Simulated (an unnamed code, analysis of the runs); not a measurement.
# Scatterers in a linear Bi chain, part 3 of 4

Aim: how strongly do single defects scatter electrons in this chain?

unnamed code; DFT PBE, plane waves, PAW; relaxation of a chain's period (the session's first sound run).

So far, transmission at the energy nearest the Fermi level, one spin: step 4 (transmission, 12 atoms, defect one atom moved sideways, not …) 2.97.

### 6. Relaxation of the scattering region, 16 atoms, defect CCCC set into the chain

This step: DFT PBE, plane waves, PAW; relaxation of a junction in a chain, ends held (unnamed code).

System of this step: linear Bi chain, CCCC set into the chain. The cell holds 16 atoms: 12 Bi and 4 C. Cell: a = 7.500 Å, b = 7.500 Å, c = 39.574 Å, α = 90.0°, β = 90.0°, γ = 90.0°. Regions: held atoms, 7 atoms (7 Bi); free atoms, 9 atoms (5 Bi and 4 C). Vacuum lies along a and b. The structure's axis is c.

9 atoms at the defect are free to relax, while 7 stay where the perfect chain has them, so that the ends still repeat as a lead.

Input file input.yaml:

```yaml
crystal:
  lattice:
    - [7.5, 0.0, 0.0]
    - [0.0, 7.5, 0.0]
    - [0.0, 0.0, 39.5740875108]
  atoms:
    - { symbol: Bi, position: [0.5, 0.5, 0.0] }
    - { symbol: Bi, position: [0.5, 0.5, 0.072145036] }
    - { symbol: Bi, position: [0.5, 0.5, 0.144290072] }
    - { symbol: Bi, position: [0.5, 0.5, 0.216435107] }
    - { symbol: Bi, position: [0.5, 0.5, 0.288580143] }
    - { symbol: Bi, position: [0.5, 0.5, 0.360725179] }
    - { symbol: Bi, position: [0.5, 0.5, 0.432870215] }
    - { symbol: Bi, position: [0.5, 0.5, 0.639274821] }
    - { symbol: Bi, position: [0.5, 0.5, 0.711419857] }
    - { symbol: Bi, position: [0.5, 0.5, 0.783564893] }
    - { symbol: Bi, position: [0.5, 0.5, 0.855709928] }
    - { symbol: Bi, position: [0.5, 0.5, 0.927854964] }
    - { symbol: C, position: [0.5, 0.5, 0.486642775] }
    - { symbol: C, position: [0.5, 0.5, 0.518734481] }
    - { symbol: C, position: [0.5, 0.5, 0.550826188] }
    - { symbol: C, position: [0.5, 0.5, 0.582917894] }
kpoints:
  mp_grid: { grid: [1, 1, 2] }
scf:
  occupations: { method: fermi_dirac, width: 0.05 }
hamiltonian:
  xc: pbe
relax:
  constraints: [{ sites: [0, 1, 2, 3, 9, 10, 11] }]
  f_tol: 0.03
  max_steps: 40
```

Started as:

```sh
dft run input.yaml --threads 4 --pin off --max-ram 8192MiB --backend cpu --events-out ev --progress --plain --runs-dir out
```

Numbers of over 12 decimals in the logs are rounded to 6 here.

Output:

```text
[...]
Crystal: 16 atoms, lattice volume = 2226.042 Å³
Basis set: ecut = 420 eV, 43501 PW (Γ), exchange–correlation on 108×108×540 points (8 copies of the dense FFT grid, shifted against one another)
Bands: 118, of which v1, the nominal top of the filled ones, is band 98 counted from 1 (97 counted from 0)
Symmetry: 8 space group operations
[...]
k-points: 2
[...]
SCF iter   1: F=—  HF=-149741.643791 eV  |F-HF|=—  |Δ(HF+E_count)|=         —  Δρ=3.03e-3  dr2=8.94e-1  ethr=1.77e-3  ⟨swp⟩=7.0  Hψ=874  notcnv=0  defer=3
[...]
SCF iter   6: F=-149741.562428 eV  HF=-149741.562428 eV  |F-HF|=6.13e-8  |Δ(HF+E_count)|=   1.56e-6  Δρ=9.59e-6  dr2=3.71e-6  ethr=1.15e-8  ⟨swp⟩=6.0  Hψ=944  notcnv=0
SCF 1 converged in 6 iterations: F = -149741.562428 eV  dr2 = 3.71e-6
[...]
relax step   1: F+E_penalty+E_count = -149741.56242768 eV  Δ(F+E_penalty+E_count) = +0.000e0 eV  max|allowed force component| = 4.330e0 eV/Å  Δτ_max = 0.0000 Å  (6 SCF iters, dr2 threshold 2.25e-5 eV, accepted)
[...]
SCF iter   5: F=-149741.770161 eV  HF=-149741.770162 eV  |F-HF|=9.38e-7  |Δ(HF+E_count)|=   1.77e-5  Δρ=2.87e-5  dr2=2.61e-5  ethr=5.10e-8  ⟨swp⟩=4.0  Hψ=957  notcnv=0
SCF 2 converged in 5 iterations: F = -149741.770161 eV  dr2 = 2.61e-5
[...]
relax step   2: F+E_penalty+E_count = -149741.77016142 eV  Δ(F+E_penalty+E_count) = -2.077e-1 eV  max|allowed force component| = 8.178e-1 eV/Å  Δτ_max = 0.0841 Å  (5 SCF iters, dr2 threshold 1.00e-4 eV, accepted)
SCF iter   1: F=—  HF=-149741.781487 eV  |F-HF|=—  |Δ(HF+E_count)|=         —  Δρ=6.75e-4  dr2=1.70e-2  ethr=1.95e-4  ⟨swp⟩=4.5  Hψ=443  notcnv=0  defer=14
[...]
SCF iter   4: F=-149741.777946 eV  HF=-149741.777952 eV  |F-HF|=6.26e-6  |Δ(HF+E_count)|=   1.65e-5  Δρ=1.78e-5  dr2=1.28e-5  ethr=2.13e-8  ⟨swp⟩=4.0  Hψ=989  notcnv=0
SCF 3 converged in 4 iterations: F = -149741.777946 eV  dr2 = 1.28e-5
relax step   3: F+E_penalty+E_count = -149741.77794612 eV  Δ(F+E_penalty+E_count) = -7.785e-3 eV  max|allowed force component| = 1.372e-1 eV/Å  Δτ_max = 0.0473 Å  (4 SCF iters, dr2 threshold 4.18e-5 eV, accepted)
[...]
relax step   4: F+E_penalty+E_count = -149741.77971538 eV  Δ(F+E_penalty+E_count) = -1.769e-3 eV  max|allowed force component| = 1.636e-2 eV/Å  Δτ_max = 0.0189 Å  (5 SCF iters, dr2 threshold 1.18e-6 eV, accepted)
[...]
SCF iter   2: F=-149741.779715 eV  HF=-149741.779715 eV  |F-HF|=5.37e-8  |Δ(HF+E_count)|=   7.69e-5  Δρ=1.28e-6  dr2=6.77e-8  ethr=5.10e-11  ⟨swp⟩=4.0  Hψ=992  notcnv=0
SCF 5 converged in 2 iterations: F = -149741.779715 eV  dr2 = 6.77e-8
relax step   5: F+E_penalty+E_count = -149741.77971539 eV  Δ(F+E_penalty+E_count) = -1.109e-8 eV  max|allowed force component| = 1.602e-2 eV/Å  Δτ_max = 0.0000 Å  (2 SCF iters, accepted)
SCF converged after 2 iterations
Free energy (F): -149741.779715 eV
[...]
Internal energy: -149741.727307 eV  (E = F + TS)
E sigma→0 (E₀):  -149741.753511 eV
Entropy (-TS):   -0.052409 eV (-3.276 meV/atom)
Fermi energy:    -1.736950 eV
[...]
--- Forces (eV/Å), atoms counted from 1 ---
  atom   1  Bi    -0.00000000     0.00000000    -0.48391511
  atom   2  Bi     0.00000000     0.00000000     0.47237955
  atom   3  Bi     0.00000000     0.00000000    -0.25144943
  atom   4  Bi    -0.00000000     0.00000000    -0.09334828
  atom   5  Bi     0.00000000     0.00000000     0.00579055
  atom   6  Bi     0.00000000     0.00000000     0.00060278
  atom   7  Bi    -0.00000000     0.00000000    -0.01003535
  atom   8  Bi     0.00000000     0.00000000     0.00495244
  atom   9  Bi     0.00000000     0.00000000     0.00266374
  atom  10  Bi    -0.00000000     0.00000000    -0.07170066
  atom  11  Bi    -0.00000000     0.00000000     0.12340400
  atom  12  Bi    -0.00000000     0.00000000     0.29160319
  atom  13  C      0.00000000     0.00000000     0.01601973
  atom  14  C     -0.00000000     0.00000000    -0.00583657
  atom  15  C     -0.00000000     0.00000000     0.00845755
  atom  16  C     -0.00000000     0.00000000    -0.00996306
  max |Σ_I F_I| component: 3.75e-4 eV/Å
--- Relaxed structure (5 steps of the walk, 5 accepted, 0 SCFs on fresh bases) ---
  F+E_penalty+E_count = -149741.77971539 eV   max|allowed force component| = 1.602e-2 eV/Å
  atoms:
    - { symbol: Bi, position: [0.5, 0.5, 0.0] }
    - { symbol: Bi, position: [0.5, 0.5, 0.072145036] }
    - { symbol: Bi, position: [0.5, 0.5, 0.144290072] }
    - { symbol: Bi, position: [0.5, 0.5, 0.216435] }
    - { symbol: Bi, position: [0.5, 0.5, 0.288929] }
    - { symbol: Bi, position: [0.5, 0.5, 0.358932] }
    - { symbol: Bi, position: [0.5, 0.5, 0.434444] }
    - { symbol: Bi, position: [0.5, 0.5, 0.638052] }
    - { symbol: Bi, position: [0.5, 0.5, 0.713481] }
    - { symbol: Bi, position: [0.5, 0.5, 0.783565] }
    - { symbol: Bi, position: [0.5, 0.5, 0.855709928] }
    - { symbol: Bi, position: [0.5, 0.5, 0.927854964] }
    - { symbol: C, position: [0.5, 0.5, 0.487871] }
    - { symbol: C, position: [0.5, 0.5, 0.519608] }
    - { symbol: C, position: [0.5, 0.5, 0.552879] }
    - { symbol: C, position: [0.5, 0.5, 0.584615] }
```

Elapsed: 29 s, on 4 threads of Arm Neoverse V1, shared host; peak memory 2.9 GiB.

Step by step:

| step | energy less that of the first step (eV) | largest force component (eV/Å) |
| --- | --- | --- |
| 1 | 0.0000 | 4.3302 |
| 2 | -0.2077 | 0.8178 |
| 3 | -0.2155 | 0.1372 |
| 4 | -0.2173 | 0.0164 |
| 5 | -0.2173 | 0.0160 |

The run keeps the 8 symmetry operations that it works with, so distortions that break them were not tested.

The atoms that moved most (Å):

| atom | dx | dy | dz | length |
| --- | --- | --- | --- | --- |
| Bi9 | 0.000 | 0.000 | 0.082 | 0.082 |
| C15 | 0.000 | 0.000 | 0.081 | 0.081 |
| Bi6 | 0.000 | 0.000 | -0.071 | 0.071 |
| C16 | 0.000 | 0.000 | 0.067 | 0.067 |
| Bi7 | 0.000 | 0.000 | 0.062 | 0.062 |
| C13 | 0.000 | 0.000 | 0.049 | 0.049 |
| Bi8 | 0.000 | 0.000 | -0.048 | 0.048 |
| C14 | 0.000 | 0.000 | 0.035 | 0.035 |

The relaxed structure:

```cif
data_structure
_symmetry_space_group_name_H-M 'P 1'
_symmetry_Int_Tables_number 1
_cell_length_a 7.5000
_cell_length_b 7.5000
_cell_length_c 39.5741
_cell_angle_alpha 90.000
_cell_angle_beta 90.000
_cell_angle_gamma 90.000
_cell_volume 2226.04
loop_
_atom_site_label
_atom_site_type_symbol
_atom_site_fract_x
_atom_site_fract_y
_atom_site_fract_z
_atom_site_occupancy
Bi1 Bi 0.50000 0.50000 0.00000 1
Bi2 Bi 0.50000 0.50000 0.07215 1
Bi3 Bi 0.50000 0.50000 0.14429 1
Bi4 Bi 0.50000 0.50000 0.21644 1
Bi5 Bi 0.50000 0.50000 0.28893 1
Bi6 Bi 0.50000 0.50000 0.35893 1
Bi7 Bi 0.50000 0.50000 0.43444 1
Bi8 Bi 0.50000 0.50000 0.63805 1
Bi9 Bi 0.50000 0.50000 0.71348 1
Bi10 Bi 0.50000 0.50000 0.78356 1
Bi11 Bi 0.50000 0.50000 0.85571 1
Bi12 Bi 0.50000 0.50000 0.92785 1
C13 C 0.50000 0.50000 0.48787 1
C14 C 0.50000 0.50000 0.51961 1
C15 C 0.50000 0.50000 0.55288 1
C16 C 0.50000 0.50000 0.58462 1
```

This step gave:

- energy at zero smearing: -149741.7535 eV

The largest force component on a free atom ends at 0.016 eV/Å, under the limit of 0.03. The first C ends nearest to C at 1.26 Å and Bi at 2.11 Å.

### 7. Transmission between the leads, 16 atoms, defect CCCC set into the chain

This step: DFT PBE, plane waves, PAW; transmission of a junction in a chain (unnamed code).

The transmission is computed for this geometry in the same way.

Input file input.yaml:

```yaml
crystal:
  lattice:
    - [7.5, 0.0, 0.0]
    - [0.0, 7.5, 0.0]
    - [0.0, 0.0, 39.5740875108]
  atoms:
    - { symbol: Bi, position: [0.5, 0.5, 0.0] }
    - { symbol: Bi, position: [0.5, 0.5, 0.072145036] }
    - { symbol: Bi, position: [0.5, 0.5, 0.144290072] }
    - { symbol: Bi, position: [0.5, 0.5, 0.216435107] }
    - { symbol: Bi, position: [0.5, 0.5, 0.2889288429] }
    - { symbol: Bi, position: [0.5, 0.5, 0.3589324064] }
    - { symbol: Bi, position: [0.5, 0.5, 0.4344437634] }
    - { symbol: Bi, position: [0.5, 0.5, 0.6380522032] }
    - { symbol: Bi, position: [0.5, 0.5, 0.7134808381] }
    - { symbol: Bi, position: [0.5, 0.5, 0.783564893] }
    - { symbol: Bi, position: [0.5, 0.5, 0.855709928] }
    - { symbol: Bi, position: [0.5, 0.5, 0.927854964] }
    - { symbol: C, position: [0.5, 0.5, 0.4878710703] }
    - { symbol: C, position: [0.5, 0.5, 0.5196078601] }
    - { symbol: C, position: [0.5, 0.5, 0.5528786221] }
    - { symbol: C, position: [0.5, 0.5, 0.5846150901] }
kpoints:
  mp_grid: { grid: [1, 1, 4] }
scf:
  occupations: { method: fermi_dirac, width: 0.05 }
hamiltonian:
  xc: pbe
output:
  transmission:
    e_range: [-2, 2]
    de: 0.035
    kmesh: [1, 1]
    reduced_basis: true
    leads: [[11, 0]]
  dos: { projected: true, e_range: [-4, 3] }
  write_potential: true
  write_density: true
  volumetric_format: npy
```

Output:

```text
[...]
Crystal: 16 atoms, lattice volume = 2226.042 Å³
Basis set: ecut = 420 eV, 43501 PW (Γ)
Bands: 118, of which v1, the nominal top of the filled ones, is band 98 counted from 1 (97 counted from 0)
Symmetry: 8 space group operations
[...]
k-points: 3 of 4 (time reversal used)
[...]
SCF iter   1: F=—  HF=-149741.823174 eV  |F-HF|=—  |Δ(HF+E_count)|=         —  Δρ=2.79e-3  dr2=6.77e-1  ethr=1.77e-3  ⟨swp⟩=7.0  Hψ=1333  notcnv=0  defer=1
[...]
SCF iter   8: F=-149741.754248 eV  HF=-149741.754248 eV  |F-HF|=3.72e-8  |Δ(HF+E_count)|=   1.23e-7  Δρ=1.30e-6  dr2=4.88e-8  ethr=5.10e-11  ⟨swp⟩=17.3  Hψ=1239  notcnv=0
SCF 1 converged in 8 iterations: F = -149741.754248 eV  dr2 = 4.88e-8
[...]
transmission: 50 of 300 steps passed
transmission: 100 of 300 steps passed
[...]
transmission: 300 of 300 steps passed
[...]
SCF converged after 8 iterations
Free energy (F): -149741.754248 eV
[...]
Internal energy: -149741.656930 eV  (E = F + TS)
E sigma→0 (E₀):  -149741.705589 eV
Entropy (-TS):   -0.097318 eV (-6.082 meV/atom)
Fermi energy:    -1.739660 eV
[...]
--- Band table (eV) ---
  k-point 0: bands = [... 94 lower, -2.1074, -1.9333, -1.9333, -1.8985, -1.8985, -1.2500, -1.2500, -1.0886, ... 16 higher]
  k-point 1: bands = [... 94 lower, -2.0969, -2.0781, -2.0781, -1.7405, -1.7405, -1.3752, -1.3752, -0.9738, ... 16 higher]
  k-point 2: bands = [... 94 lower, -2.1811, -2.1811, -2.0865, -1.5776, -1.5776, -1.5380, -1.5380, -0.8756, ... 16 higher]
--- Transmission ---
  basis      : 497 plane waves across, 50 finite elements along
  points     : 1, standing for a mesh of 1 x 1
[...]
filled         : 31.7 meV under the level at which it is neutral
    channels       : 3.000000e0 a spin
[...]
junction   : crystal 0 to crystal 0, 1.43 to 38.15 Å
    transmission   : 1.991237e0 a spin
[...]
conductance    : 2.7397e14 S/m² at 300 K (2.7395e14 on every other energy)
[...]
resistance     : 1.2301e-3 Ω µm² beyond half of each lead's own
```

Wall time 60 s (4 threads); peak memory 3.1 GiB.

This step gave:

| Quantity | Value |
| --- | --- |
| energy at zero smearing | -149741.7056 eV |
| transmission at the energy nearest the Fermi level, one spin | 1.991 |
| step of the lead's Hamiltonian | 39.6 meV |
| conductance of the junction | 1.989 G₀ |

Table of transmission, one spin by energy, zero at the Fermi level:

energy (eV), transmission, one spin and a bar:
```
    -2.00       0.00 
    -1.90       0.00 
    -1.79       0.00 
    -1.69       0.00 
    -1.58       0.00 
    -1.48       0.11 ##
    -1.37       0.21 ###
    -1.23       0.23 ###
    -1.12       0.27 ####
    -1.02       0.34 #####
    -0.92       0.46 #######
    -0.81       0.61 #########
    -0.70       0.79 ############
    -0.60       1.01 ###############
    -0.49       1.29 ###################
    -0.39       1.58 ########################
    -0.28       1.82 ###########################
    -0.18       1.95 #############################
    -0.07       1.99 ##############################
    -0.01       1.99 ##############################
     0.07       1.99 ##############################
     0.17       1.95 #############################
     0.28       1.85 ############################
     0.38       1.68 #########################
     0.48       1.47 ######################
     0.59       1.26 ###################
     0.69       1.08 ################
     0.80       0.95 ##############
     0.91       0.85 #############
     1.01       0.78 ############
     1.11       0.72 ###########
     1.22       0.68 ##########
     1.36       0.62 #########
     1.47       0.57 #########
     1.57       0.51 ########
     1.68       0.43 ######
     1.78       0.31 #####
     1.89       0.04 #
     1.99       0.00
```

The open channels of the lead, one spin by energy, zero at the Fermi level:

| energy (eV) | open channels of the lead, one spin |
| --- | --- |
| -2.000 | 1 |
| -1.790 | 1 |
| -1.615 | 1 |
| -1.405 | 3 |
| -1.195 | 3 |
| -0.985 | 3 |
| -0.810 | 3 |
| -0.600 | 3 |
| -0.390 | 3 |
| -0.215 | 3 |
| -0.005 | 3 |
| 0.205 | 3 |
| 0.415 | 3 |
| 0.590 | 3 |
| 0.800 | 3 |
| 1.010 | 3 |
| 1.185 | 3 |
| 1.395 | 3 |
| 1.605 | 3 |
| 1.815 | 3 |

Projected DOS an atom over height of the atomic layer and energy from the Fermi level. Layers: Bi Bi Bi Bi Bi Bi Bi C C C C Bi Bi Bi Bi Bi (hydrogen named only where alone); broadened by a Gaussian of 0.15 eV, since few k-points sample the long cell.

Ten even steps from '_' (0.00 states/eV) to '@' (3.25 states/eV), each cell a mean:
```
::::..::==--..________..----::..
====::..--==::________::==--..::
::::==--..==--________--==..--==
....--::..::--________--::..::--
::::..--....==________==....--..
::::::::::..==________==..::::::
::::--::--::++________==::--::--
----==------++________++------==
----::==..--==________====..==::
--::==--..++::________::++..--==
++++==--****..________..**++--==
####**##@@**..________..**@@##**
====--====::____________::====--
______________::____::__________
____________::%%::::%%::________
______....__..--____--..__....__
____......________________......
________________________________
....__________________________..
::::....____________________....
________________________________
________________________________
```
Columns: height of the atomic layer (Å) from 0 to 36.7 (not evenly spaced); rows upwards: energy from the Fermi level (eV) from -3.98 to 1.47.

The conductance is 1.99 G₀, with 3 channels a spin open in the lead. The lead's Hamiltonian steps by 39.6 meV, which the program calls too much for a lead.

### 8. Landauer integrals, 16 atoms

This step: Landauer integrals over the computed T(E), interpolated linearly between its energies (analysis of the runs above).

Numbers from this step:

```
conductance at 300 K, interpolated from T(E) : 1.989 G₀
thermopower at 300 K                         : 0.04752 μV/K
Lorenz number over L0                        : 0.9949
```

T(E) held rigid; rough near sharp steps of T(E). The conductance at 300 K by shift of the leads' level:

| shift of the leads' level (eV) | conductance at 300 K (G₀) |
| --- | --- |
| -1.55 | 0.0182 |
| -1.45 | 0.138 |
| -1.40 | 0.189 |
| -1.30 | 0.219 |
| -1.20 | 0.237 |
| -1.10 | 0.285 |
| -1.05 | 0.322 |
| -0.95 | 0.422 |
| -0.85 | 0.553 |
| -0.75 | 0.712 |
| -0.70 | 0.804 |
| -0.60 | 1.02 |
| -0.50 | 1.27 |
| -0.45 | 1.41 |
| -0.35 | 1.67 |
| -0.25 | 1.86 |
| -0.15 | 1.96 |
| -0.10 | 1.98 |
| 0.00 | 1.99 |
| 0.10 | 1.97 |
| 0.20 | 1.92 |
| 0.25 | 1.87 |
| 0.35 | 1.73 |
| 0.45 | 1.54 |
| 0.55 | 1.34 |
| 0.60 | 1.24 |
| 0.70 | 1.08 |
| 0.80 | 0.952 |
| 0.85 | 0.901 |
| 0.95 | 0.818 |
| 1.05 | 0.755 |
| 1.15 | 0.706 |
| 1.20 | 0.685 |
| 1.30 | 0.643 |
| 1.40 | 0.600 |
| 1.50 | 0.549 |
| 1.55 | 0.520 |
| 1.65 | 0.447 |

T(E) held rigid; rough near sharp steps of T(E). Table of thermopower at 300 K by shift of the leads' level:

| shift of the leads' level (eV) | thermopower at 300 K (μV/K) |
| --- | --- |
| -1.55 | -237 |
| -1.45 | -66.1 |
| -1.40 | -27.6 |
| -1.30 | -4.97 |
| -1.20 | -9.78 |
| -1.10 | -16.7 |
| -1.05 | -18.8 |
| -0.95 | -20.1 |
| -0.85 | -19.2 |
| -0.75 | -18.0 |
| -0.70 | -17.6 |
| -0.60 | -17.0 |
| -0.50 | -15.5 |
| -0.45 | -14.2 |
| -0.35 | -10.1 |
| -0.25 | -5.55 |
| -0.15 | -2.13 |
| -0.10 | -1.10 |
| 0.00 | 0.0475 |
| 0.10 | 1.11 |
| 0.20 | 3.07 |
| 0.25 | 4.41 |
| 0.35 | 7.28 |
| 0.45 | 9.56 |
| 0.55 | 10.6 |
| 0.60 | 10.6 |
| 0.70 | 9.87 |
| 0.80 | 8.56 |
| 0.85 | 7.83 |
| 0.95 | 6.43 |
| 1.05 | 5.31 |
| 1.15 | 4.66 |
| 1.20 | 4.54 |
| 1.30 | 4.77 |
| 1.40 | 5.67 |
| 1.50 | 7.47 |
| 1.55 | 8.91 |
| 1.65 | 14.2 |

The two levels move by half the bias each and T(E) is held rigid. Current from the zero-bias T(E) against bias:

| bias (V) | current from the zero-bias T(E) (μA) |
| --- | --- |
| 0.000 | 0 |
| 0.100 | 15.4 |
| 0.200 | 30.8 |
| 0.300 | 46.0 |
| 0.400 | 61.0 |
| 0.500 | 75.7 |
| 0.600 | 89.9 |
| 0.700 | 103 |
| 0.800 | 116 |
| 0.900 | 128 |
| 1.000 | 139 |
| 1.100 | 149 |
| 1.200 | 158 |
| 1.300 | 167 |
| 1.400 | 174 |
| 1.500 | 181 |
| 1.600 | 188 |
| 1.700 | 194 |
| 1.800 | 199 |
| 1.900 | 204 |
| 2.000 | 209 |

The thermopower is 0.0475 μV/K. The Lorenz ratio is 0.99, where the Wiedemann-Franz law gives 1. Moving the level by up to 0.1 eV either way gives -1.1 to 1.1 μV/K.

(Part 3 of 4 ends here.)

[Logs are printed without paths, hosts, clocks, repeated set-up lines and the standing remarks that a program may print on its own settings, such as how far it seeks lower states.]

[Hosts, paths, dates, database ids (printed as entryN), source tags and the programs' standing remarks are cut or masked in the printed files.]
